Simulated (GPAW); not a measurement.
## N K-edge XANES of wurtzite (GaN)₁₋ₓ(InN)ₓ at x = 0.875

Aim: the N K edge in wurtzite (GaN)₁₋ₓ(InN)ₓ at x = 0.875, one member of a composition series.

Main program and level: GPAW 26.7.0; X-ray absorption from dipole matrix elements to empty bands, plane-wave PAW PBE.

Most raw output is cut from this account.

## (1) The structure

The cell holds 16 atoms: 1 Ga, 8 N and 7 In. Cell: a = 7.001 Å, b = 6.063 Å, c = 5.638 Å, α = 90.0°, β = 90.0°, γ = 90.0°. 16-atom wurtzite cell, 7 of 8 Ga sites taken by In at random, lattice constants typed for the ends and interpolated (Vegard).

Coordinates:

```cif
data_structure
_symmetry_space_group_name_H-M 'P 1'
_symmetry_Int_Tables_number 1
_cell_length_a 7.0010
_cell_length_b 6.0630
_cell_length_c 5.6383
_cell_angle_alpha 90.000
_cell_angle_beta 90.000
_cell_angle_gamma 90.000
_cell_volume 239.33
loop_
_atom_site_label
_atom_site_type_symbol
_atom_site_fract_x
_atom_site_fract_y
_atom_site_fract_z
_atom_site_occupancy
Ga1 Ga 0.99962 0.99776 0.00145 1
N2 N 0.99920 0.33423 0.12194 1
In3 In 0.00133 0.33255 0.49944 1
N4 N 0.99605 0.00115 0.62353 1
In5 In 0.25211 0.49697 0.99804 1
N6 N 0.24954 0.83359 0.11912 1
In7 In 0.25365 0.83366 0.49731 1
N8 N 0.24997 0.49913 0.62175 1
In9 In 0.49681 0.00225 0.99986 1
N10 N 0.50255 0.33457 0.12040 1
In11 In 0.49892 0.33412 0.49983 1
N12 N 0.50063 0.99859 0.62083 1
In13 In 0.75077 0.49773 0.99986 1
N14 N 0.74960 0.83352 0.11773 1
In15 In 0.74721 0.83211 0.49948 1
N16 N 0.75050 0.49733 0.62245 1
```

## (2) Relaxation

Bond lengths around the absorber set the edge shape, so the atoms are relaxed before any spectrum.

relax.py

```python
import numpy as np
from ase import Atoms
from ase.parallel import parprint, paropen
from gpaw import GPAW, PW, FermiDirac, Mixer, MixerDif, setup_paths
from ase.optimize import BFGS

atoms = Atoms('GaNInNInNInNInNInNInNInN',
    cell=[[7.001, 0, 0],
     [0, 6.063044, 0],
     [0, 0, 5.63825]],
    scaled_positions=[[0.999624, 0.997764, 0.001453],
     [0.999204, 0.334234, 0.121943],
     [0.00133, 0.332547, 0.499438],
     [0.996049, 0.001155, 0.623526],
     [0.252106, 0.496966, 0.998044],
     [0.249545, 0.833592, 0.119125],
     [0.253653, 0.833665, 0.497312],
     [0.249973, 0.499126, 0.621755],
     [0.496809, 0.002251, 0.999859],
     [0.502546, 0.33457, 0.120403],
     [0.498917, 0.334122, 0.499826],
     [0.500632, 0.998587, 0.620831],
     [0.750773, 0.497733, 0.999855],
     [0.749599, 0.83352, 0.117727],
     [0.747212, 0.832107, 0.499477],
     [0.750502, 0.497325, 0.62245]],
    pbc=True)
atoms.calc = GPAW(legacy_gpaw=True, mode=PW(500, force_complex_dtype=True), xc='PBE', setups={},
    kpts={'size': (3, 3, 3), 'gamma': True}, occupations=FermiDirac(0.08),
    charge=0, mixer=Mixer(0.1, 5, 50), maxiter=150,
    convergence={'density': 0.0001, 'eigenstates': 1e-6}, txt='relax.txt')
steps = []
opt = BFGS(atoms, logfile='-')
opt.attach(lambda: steps.append([atoms.get_potential_energy(), float(np.linalg.norm(atoms.get_forces(), axis=1).max())]))
done = opt.run(fmax=0.05, steps=30)
out = dict(done=bool(done), steps=steps, frac=atoms.get_scaled_positions().tolist())
import json
with paropen('out.json', 'w') as f:
    json.dump(out, f)
```

On the command line:

```console
$ OMP_NUM_THREADS=1 mpirun -n 4 gpaw python relax.py
```

It took 5.7 min on 4 MPI ranks of Arm Neoverse V1, shared host; peak memory 0.34 GiB; 23 min of CPU time.

In 13 steps the energy fell by 569 meV (energies extrapolated to zero smearing) and the largest force to 0.048 eV/Å. Atom 2 (N; the text counts from 1, the script from 0) is among those that moved most, by 0.16 Å.

## (3) The field without a hole

The ground state comes first: it tells whether the system has a gap, which decides how the excited electron is treated.

scf.py

```python
import numpy as np
from ase import Atoms
from ase.parallel import parprint, paropen
from gpaw import GPAW, PW, FermiDirac, Mixer, MixerDif, setup_paths
from gpaw.test import gen
setup_paths.insert(0, '.')
gen('N', name='nch1s', xcname='PBE', corehole=(1, 0, 0), write_xml=True)
from gpaw.mpi import world
world.barrier()

atoms = Atoms('GaNInNInNInNInNInNInNInN',
    cell=[[7.001, 0, 0],
     [0, 6.063044, 0],
     [0, 0, 5.63825]],
    scaled_positions=[[0.9997284, 0.9990215, 0.9995396],
     [0.0003067, 0.3090445, 0.1161327],
     [0.0002103, 0.3249631, 0.4995265],
     [0.9998556, 0.9993281, 0.6479661],
     [0.2440209, 0.5002929, 0.9998946],
     [0.233949, 0.842305, 0.1143862],
     [0.2441918, 0.836172, 0.4996345],
     [0.2475558, 0.5010083, 0.6175916],
     [0.4996079, 0.9998451, 0.000739],
     [0.5002475, 0.3389212, 0.117217],
     [0.5001167, 0.3349792, 0.5002053],
     [0.4997168, 0.9984983, 0.6173629],
     [0.7565344, 0.5002241, 0.9998697],
     [0.7653077, 0.8425198, 0.1143195],
     [0.7549445, 0.8362435, 0.499604],
     [0.7526519, 0.5009678, 0.6175755]],
    pbc=True)
atoms.calc = calc = GPAW(legacy_gpaw=True, mode=PW(500, force_complex_dtype=True), xc='PBE', setups={1: 'nch1s'},
    kpts={'size': (3, 4, 4), 'gamma': True}, occupations=FermiDirac(0.05),
    charge=0, mixer=Mixer(0.1, 5, 50), maxiter=150,
    convergence={'density': 0.0001, 'eigenstates': 1e-6}, txt='scf.txt')
energy = atoms.get_potential_energy() + calc.get_reference_energy()
ef = calc.get_fermi_level()
out = dict(energy=energy, fermi=ef, forces=atoms.get_forces().tolist())
parprint(f'all-electron energy {energy:.4f} eV, Fermi level {ef:.4f} eV')
ev = np.array([[calc.get_eigenvalues(k, s) for k in range(len(calc.get_ibz_k_points()))] for s in range(calc.get_number_of_spins())])
out['homo'], out['lumo'], out['counts'] = ev[ev < ef].max(), ev[ev > ef].min(), sorted(set((ev < ef).sum((0, 2)).tolist()))
out['filled'] = (ev[:, 0] < ef).sum(1).tolist()
import json
with paropen('out.json', 'w') as f:
    json.dump(out, f)
```

On the command line:

```console
$ OMP_NUM_THREADS=1 mpirun -n 4 gpaw python scf.py
```

It took 88 s on 4 MPI ranks; peak memory 0.4 GiB.

The mesh shows no gap, so the system is treated as a metal and the core electron is put at the Fermi level (neutral cell).

## (4) Cell without a hole, the energy reference

The photon energy needs a difference of total energies, so the cell and mesh of the coming hole run are first run without a hole.

scf.py: that of step 3 with these lines changed.

```diff
@@ -32,3 +32,3 @@
 atoms.calc = calc = GPAW(legacy_gpaw=True, mode=PW(500, force_complex_dtype=True), xc='PBE', setups={1: 'nch1s'},
-    kpts={'size': (3, 4, 4), 'gamma': True}, occupations=FermiDirac(0.05),
+    kpts={'size': (3, 3, 3), 'gamma': True}, occupations=FermiDirac(0.1),
     charge=0, mixer=Mixer(0.1, 5, 50), maxiter=150,
```

Wall time 53 s (4 MPI ranks); peak memory 0.36 GiB; 3.5 min of CPU time.

Reference energy: -1184650.609 eV with the cores included.

## (5) Spectrum with XCH, N atom 2

The holes are 5.6 Å apart. In GPAW the data set carries the hole's charge, so charge=0 means a charged cell and charge=-1 a neutral one. The excited electron is kept in the cell, where it fills the lowest empty states and screens the hole. After the field has converged, empty bands are computed with the density fixed and the dipole matrix elements are summed.

The absorber has 1 Ga at 1.99 Å and 3 In at 2.16 Å (distorted tetrahedral).

xas.py

```python
import numpy as np
from ase import Atoms
from ase.parallel import parprint, paropen
from gpaw import GPAW, PW, FermiDirac, Mixer, MixerDif, setup_paths
from gpaw.test import gen
setup_paths.insert(0, '.')
gen('N', name='fch1s', xcname='PBE', corehole=(1, 0, 1), write_xml=True)
from gpaw.mpi import world
world.barrier()

atoms = Atoms('GaNInNInNInNInNInNInNInN',
    cell=[[7.001, 0, 0],
     [0, 6.063044, 0],
     [0, 0, 5.63825]],
    scaled_positions=[[0.9997284, 0.9990215, 0.9995396],
     [0.0003067, 0.3090445, 0.1161327],
     [0.0002103, 0.3249631, 0.4995265],
     [0.9998556, 0.9993281, 0.6479661],
     [0.2440209, 0.5002929, 0.9998946],
     [0.233949, 0.842305, 0.1143862],
     [0.2441918, 0.836172, 0.4996345],
     [0.2475558, 0.5010083, 0.6175916],
     [0.4996079, 0.9998451, 0.000739],
     [0.5002475, 0.3389212, 0.117217],
     [0.5001167, 0.3349792, 0.5002053],
     [0.4997168, 0.9984983, 0.6173629],
     [0.7565344, 0.5002241, 0.9998697],
     [0.7653077, 0.8425198, 0.1143195],
     [0.7549445, 0.8362435, 0.499604],
     [0.7526519, 0.5009678, 0.6175755]],
    pbc=True)
atoms.calc = calc = GPAW(legacy_gpaw=True, mode=PW(500, force_complex_dtype=True), xc='PBE', setups={1: 'fch1s'},
    kpts={'size': (3, 3, 3), 'gamma': True}, occupations=FermiDirac(0.1),
    charge=-1, mixer=Mixer(0.1, 5, 50), maxiter=150,
    convergence={'density': 0.0001, 'eigenstates': 1e-6}, txt='scf.txt')
energy = atoms.get_potential_energy() + calc.get_reference_energy()
ef = calc.get_fermi_level()
out = dict(energy=energy, fermi=ef, forces=atoms.get_forces().tolist())
parprint(f'all-electron energy {energy:.4f} eV, Fermi level {ef:.4f} eV')
ev = np.array([[calc.get_eigenvalues(k, s) for k in range(len(calc.get_ibz_k_points()))] for s in range(calc.get_number_of_spins())])
out['homo'], out['lumo'], out['counts'] = ev[ev < ef].max(), ev[ev > ef].min(), sorted(set((ev < ef).sum((0, 2)).tolist()))
out['filled'] = (ev[:, 0] < ef).sum(1).tolist()

from ase.units import Ha
from gpaw.xas import dipole_matrix_elements
nb = int(calc.get_number_of_electrons() / 2) + 124
top, nb = nb, nb + 8 + nb // 12
nscf = calc.fixed_density(kpts={'size': (4, 4, 4), 'gamma': True}, nbands=nb,
    convergence={'bands': top, 'eigenstates': 5e-3}, maxiter=60, txt='nscf.txt')
cell = atoms.cell.array
ops = [cell.T @ U.T @ np.linalg.inv(cell.T) for U in nscf.wfs.kd.symmetry.op_scc]
E = np.arange(-6, 30, 0.1)
fwhm = np.interp(E, [4, 25], [0.9, 3.5])
Y, X, zero, highest = 0, 0, 1e9, 1e9
for spin in range(nscf.get_number_of_spins()):
    wfs = nscf.wfs
    mine = wfs.bd.get_slice()  # this rank's bands
    A = dipole_matrix_elements(wfs.setups[1])
    eps = np.zeros((wfs.kd.nibzkpts, nb))
    d = np.zeros((3, A.shape[1], wfs.kd.nibzkpts, nb), complex)
    for kpt in wfs.kpt_u:
        if kpt.s == spin and 1 in kpt.P_ani:
            eps[kpt.k, mine] = kpt.eps_n * Ha
            d[:, :, kpt.k, mine] = (kpt.weight * wfs.nspins / 2) ** 0.5 * np.inner(A, kpt.P_ani[1])
    world.sum(eps)
    world.sum(d)
    T = np.einsum('amkn,bmkn->abkn', d, d.conj()).real
    T = sum(np.einsum('ai,ijkn,bj->abkn', R, T, R) for R in ops) / len(ops)
    empty = eps > ef
    zero, highest = min(zero, eps[empty].min()), min(highest, eps[:, top - 1].min())
    lines = [(eps, T, empty)] if spin == 0 else lines + [(eps, T, empty)]
for eps, T, empty in lines:
    f = np.einsum('aakn->akn', T).reshape(3, -1)
    x = eps.ravel() - zero
    w = np.interp(x, E, fwhm) / 2.35482
    g = np.exp(-0.5 * ((E[:, None] - x) / w) ** 2) / (w * (2 * np.pi) ** 0.5)
    Y = Y + (f * empty.ravel()) @ g.T
    X = X + (f * ~empty.ravel()) @ g.T
out.update(E=E.round(2).tolist(), xas=Y.tolist(), xes=X.tolist(), zero=zero, valid=highest - zero, nk=len(eps), nb=nb)
for i in range(0, len(E), 10):
    parprint(f'{E[i]:7.2f}', *(f'{v:10.3e}' for v in Y[:, i]))
import json
with paropen('out.json', 'w') as f:
    json.dump(out, f)
```

On the command line:

```console
$ OMP_NUM_THREADS=1 mpirun -n 4 gpaw python xas.py
```

The job ended after 4.5 min (4 MPI ranks; peak memory 0.7 GiB).

The N K spectrum, N atom 2, excited-electron core hole (neutral cell) (energy from the lowest empty level; intensity scaled to a mean of 1 over the first 20 eV):

```
E (eV)  isotropic  ε ∥ x  ε ∥ y  ε ∥ z
  -2.0       0.00   0.00   0.00   0.00
  -1.5       0.00   0.00   0.00   0.00
  -1.0       0.00   0.00   0.00   0.00
  -0.5       0.06   0.09   0.06   0.04
   0.0       0.37   0.44   0.38   0.28
   0.5       0.91   0.88   0.89   0.97
   1.0       1.40   1.37   1.22   1.60
   1.5       1.48   1.59   1.28   1.57
   2.0       1.70   1.82   1.28   2.01
   2.5       1.91   1.84   1.50   2.40
   3.0       2.34   2.52   2.31   2.19
   3.5       3.13   3.33   3.86   2.20
   4.0       2.99   2.48   4.21   2.27
   4.5       1.95   1.42   2.52   1.91
   5.0       1.07   0.80   1.16   1.24
   5.5       1.01   0.74   0.88   1.43
   6.0       1.16   0.90   0.88   1.70
   6.5       0.98   0.94   0.78   1.24
   7.0       0.86   0.95   0.83   0.81
   7.5       0.88   1.02   1.02   0.62
   8.0       0.89   1.05   1.12   0.50
   8.5       0.86   1.01   1.13   0.45
   9.0       0.77   0.92   0.97   0.43
   9.5       0.63   0.76   0.68   0.45
  10.0       0.51   0.58   0.45   0.51
  10.5       0.45   0.44   0.34   0.56
  11.0       0.40   0.35   0.29   0.55
  11.5       0.35   0.28   0.26   0.52
  12.0       0.34   0.25   0.26   0.50
  12.5       0.35   0.26   0.29   0.49
  13.0       0.39   0.30   0.36   0.50
  13.5       0.44   0.35   0.45   0.53
  14.0       0.50   0.39   0.52   0.58
  14.5       0.55   0.43   0.58   0.64
  15.0       0.59   0.47   0.62   0.69
  15.5       0.63   0.53   0.66   0.71
  16.0       0.67   0.59   0.73   0.69
  16.5       0.70   0.65   0.82   0.63
  17.0       0.75   0.73   0.95   0.58
  17.5       0.81   0.81   1.09   0.54
  18.0       0.88   0.91   1.19   0.55
  18.5       0.95   1.00   1.25   0.59
  19.0       0.99   1.06   1.25   0.67
  19.5       1.02   1.08   1.20   0.78
  20.0       1.03   1.05   1.12   0.91
  20.5       1.02   1.00   1.04   1.03
  21.0       1.00   0.93   0.97   1.11
  21.5       0.96   0.86   0.90   1.12
  22.0       0.91   0.80   0.85   1.07
  22.5       0.84   0.75   0.80   0.97
  23.0       0.78   0.71   0.75   0.86
  23.5       0.72   0.68   0.71   0.76
  24.0       0.67   0.66   0.67   0.67
  24.5       0.63   0.65   0.63   0.62
  25.0       0.60   0.64   0.58   0.58
  25.5       0.58   0.63   0.53   0.57
  26.0       0.56   0.63   0.49   0.57
  26.5       0.55   0.62   0.45   0.58
  27.0       0.55   0.62   0.42   0.60
  27.5       0.54   0.61   0.40   0.62
```

Main maxima below 24 eV (height): 3.7 eV (3.23), 6.0 eV (1.16) and 20.1 eV (1.03). A K edge sees empty p states on the absorber.

The total-energy difference is 404.97 eV. One term is added: -7.82 eV, since the hole is spin-paired here and a spin-polarised one costs that much less in the free atom (computed apart). The photon energy is then 397.15 eV. The functional leaves an error of a few eV in such absolute values.

## (6) Reference energy of the cell

The absorbing element, whose data set is made anew, changes for the next run, so it gets a reference energy of its own.

scf.py: that of step 4 with these lines changed.

```diff
@@ -6,3 +6,3 @@
 setup_paths.insert(0, '.')
-gen('N', name='nch1s', xcname='PBE', corehole=(1, 0, 0), write_xml=True)
+gen('Ga', name='nch1s', xcname='PBE', corehole=(1, 0, 0), write_xml=True)
 from gpaw.mpi import world
@@ -31,3 +31,3 @@
     pbc=True)
-atoms.calc = calc = GPAW(legacy_gpaw=True, mode=PW(500, force_complex_dtype=True), xc='PBE', setups={1: 'nch1s'},
+atoms.calc = calc = GPAW(legacy_gpaw=True, mode=PW(500, force_complex_dtype=True), xc='PBE', setups={0: 'nch1s'},
     kpts={'size': (3, 3, 3), 'gamma': True}, occupations=FermiDirac(0.1),
```

On the command line:

```console
$ OMP_NUM_THREADS=1 mpirun -n 4 gpaw python scf.py
```

Elapsed: 54 s, on 4 MPI ranks; peak memory 0.35 GiB.

Reference energy: -1184650.609 eV with the cores included.

## (7) Spectrum with XCH, Ga atom 1

The holes are 5.6 Å apart. The excited electron is kept in the cell, where it fills the lowest empty states and screens the hole. After the field has converged, empty bands are computed with the density fixed and the dipole matrix elements are summed.

The absorber has 1 N at 1.98 Å, 1 N at 1.99 Å and 2 N at 2.00 Å (tetrahedral).

xas.py: that of step 5 with these lines changed.

```diff
@@ -6,3 +6,3 @@
 setup_paths.insert(0, '.')
-gen('N', name='fch1s', xcname='PBE', corehole=(1, 0, 1), write_xml=True)
+gen('Ga', name='fch1s', xcname='PBE', corehole=(1, 0, 1), write_xml=True)
 from gpaw.mpi import world
@@ -31,3 +31,3 @@
     pbc=True)
-atoms.calc = calc = GPAW(legacy_gpaw=True, mode=PW(500, force_complex_dtype=True), xc='PBE', setups={1: 'fch1s'},
+atoms.calc = calc = GPAW(legacy_gpaw=True, mode=PW(500, force_complex_dtype=True), xc='PBE', setups={0: 'fch1s'},
     kpts={'size': (3, 3, 3), 'gamma': True}, occupations=FermiDirac(0.1),
@@ -52,3 +52,3 @@
 E = np.arange(-6, 30, 0.1)
-fwhm = np.interp(E, [4, 25], [0.9, 3.5])
+fwhm = np.interp(E, [4, 25], [1.82, 3.5])
 Y, X, zero, highest = 0, 0, 1e9, 1e9
@@ -57,3 +57,3 @@
     mine = wfs.bd.get_slice()  # this rank's bands
-    A = dipole_matrix_elements(wfs.setups[1])
+    A = dipole_matrix_elements(wfs.setups[0])
     eps = np.zeros((wfs.kd.nibzkpts, nb))
@@ -61,5 +61,5 @@
     for kpt in wfs.kpt_u:
-        if kpt.s == spin and 1 in kpt.P_ani:
+        if kpt.s == spin and 0 in kpt.P_ani:
             eps[kpt.k, mine] = kpt.eps_n * Ha
-            d[:, :, kpt.k, mine] = (kpt.weight * wfs.nspins / 2) ** 0.5 * np.inner(A, kpt.P_ani[1])
+            d[:, :, kpt.k, mine] = (kpt.weight * wfs.nspins / 2) ** 0.5 * np.inner(A, kpt.P_ani[0])
     world.sum(eps)
```

On the command line:

```console
$ OMP_NUM_THREADS=1 mpirun -n 4 gpaw python xas.py
```

The job ended after 4.5 min (4 MPI ranks; peak memory 0.68 GiB).

The Ga K spectrum, Ga atom 1, excited-electron core hole (neutral cell) (energy from the lowest empty level; intensity scaled to a mean of 1 over the first 20 eV):

```
E (eV)  isotropic  ε ∥ x  ε ∥ y  ε ∥ z
  -2.0       0.00   0.00   0.00   0.00
  -1.0       0.03   0.03   0.03   0.03
   0.0       0.22   0.22   0.23   0.21
   1.0       0.57   0.54   0.57   0.59
   2.0       0.72   0.74   0.72   0.72
   3.0       0.82   0.84   0.77   0.84
   4.0       1.18   1.03   1.02   1.47
   5.0       1.83   1.83   1.81   1.86
   6.0       2.19   2.54   2.48   1.55
   7.0       1.62   1.82   1.86   1.19
   8.0       1.08   1.01   1.03   1.20
   9.0       0.87   0.74   0.69   1.19
  10.0       0.64   0.54   0.52   0.86
  11.0       0.53   0.46   0.49   0.64
  12.0       0.60   0.56   0.58   0.68
  13.0       0.84   0.78   0.79   0.94
  14.0       1.09   1.05   1.03   1.18
  15.0       1.17   1.21   1.17   1.13
  16.0       1.08   1.16   1.18   0.90
  17.0       0.94   1.00   1.09   0.74
  18.0       0.84   0.88   0.96   0.69
  19.0       0.78   0.79   0.84   0.70
  20.0       0.73   0.71   0.73   0.75
  21.0       0.69   0.65   0.65   0.77
  22.0       0.64   0.61   0.58   0.73
  23.0       0.57   0.56   0.51   0.64
  24.0       0.51   0.50   0.45   0.57
  25.0       0.46   0.45   0.42   0.52
  26.0       0.44   0.41   0.40   0.49
  27.0       0.42   0.40   0.41   0.46
```

Main maxima below 26 eV (height): 5.8 eV (2.19) and 14.8 eV (1.17). 

The energy difference (zero at 10401 eV) isn't read as a photon energy: for so heavy an absorber the terms left out (the hole's spin, the functional's error) amount to tens of eV or more.

## (8) Outcome

```yaml
absorber_and_edge: N K, atom 2 of the ground-state input (counted from 1)
surroundings: 1 Ga at 1.99 Å and 3 In at 2.16 Å (distorted tetrahedral)
highest_intensity_below_16_ev: 3.7 eV above the zero, height 3.23
photon_energy_of_the_zero_with_the_added_terms: 397.1 eV (raw 405.0 eV; uncertain by a few eV)
```

**Reading.** The N K edge of atom 2, with 1 Ga at 1.99 Å and 3 In at 2.16 Å (distorted tetrahedral), has its highest intensity of the first 16 eV at 3.7 eV above the zero, near 401 eV in photon energy (uncertain by a few eV), 3.2 times the mean level of the first 20 eV (Gaussian full width 0.9 eV up to 4 eV, rising linearly to 3.5 eV at 25 eV). At the N K edge of atom 2 polarisation matters most near 3.8 eV, where the curves differ by 2.1 on this scale. The cell shows no gap over 0.35 eV; the host's own band filling, the defect's levels or the functional may be the cause. The holes are only 5.6 Å apart, so the shape is probably not converged with cell size; no larger cell was run here. The mesh is coarse (0.28 Å⁻¹ between points), so small maxima may be mesh ripples.

[Logs are printed without paths, hosts, clocks, repeated set-up lines and the standing remarks that a program may print on its own settings, such as how far it seeks lower states.]

[Hosts, paths, dates, database ids (printed as entryN), source tags and the programs' standing remarks are cut or masked in the printed files.]

[Lists of maxima count a maximum above −3 eV only where it reaches 4 % of the highest in the window and stands out from its surroundings by 2 % of it (1.5 % where it reaches 55 %); shoulders and weaker maxima are passed over, and of the rest the first, up to two pre-edge ones and the few strongest are named.]
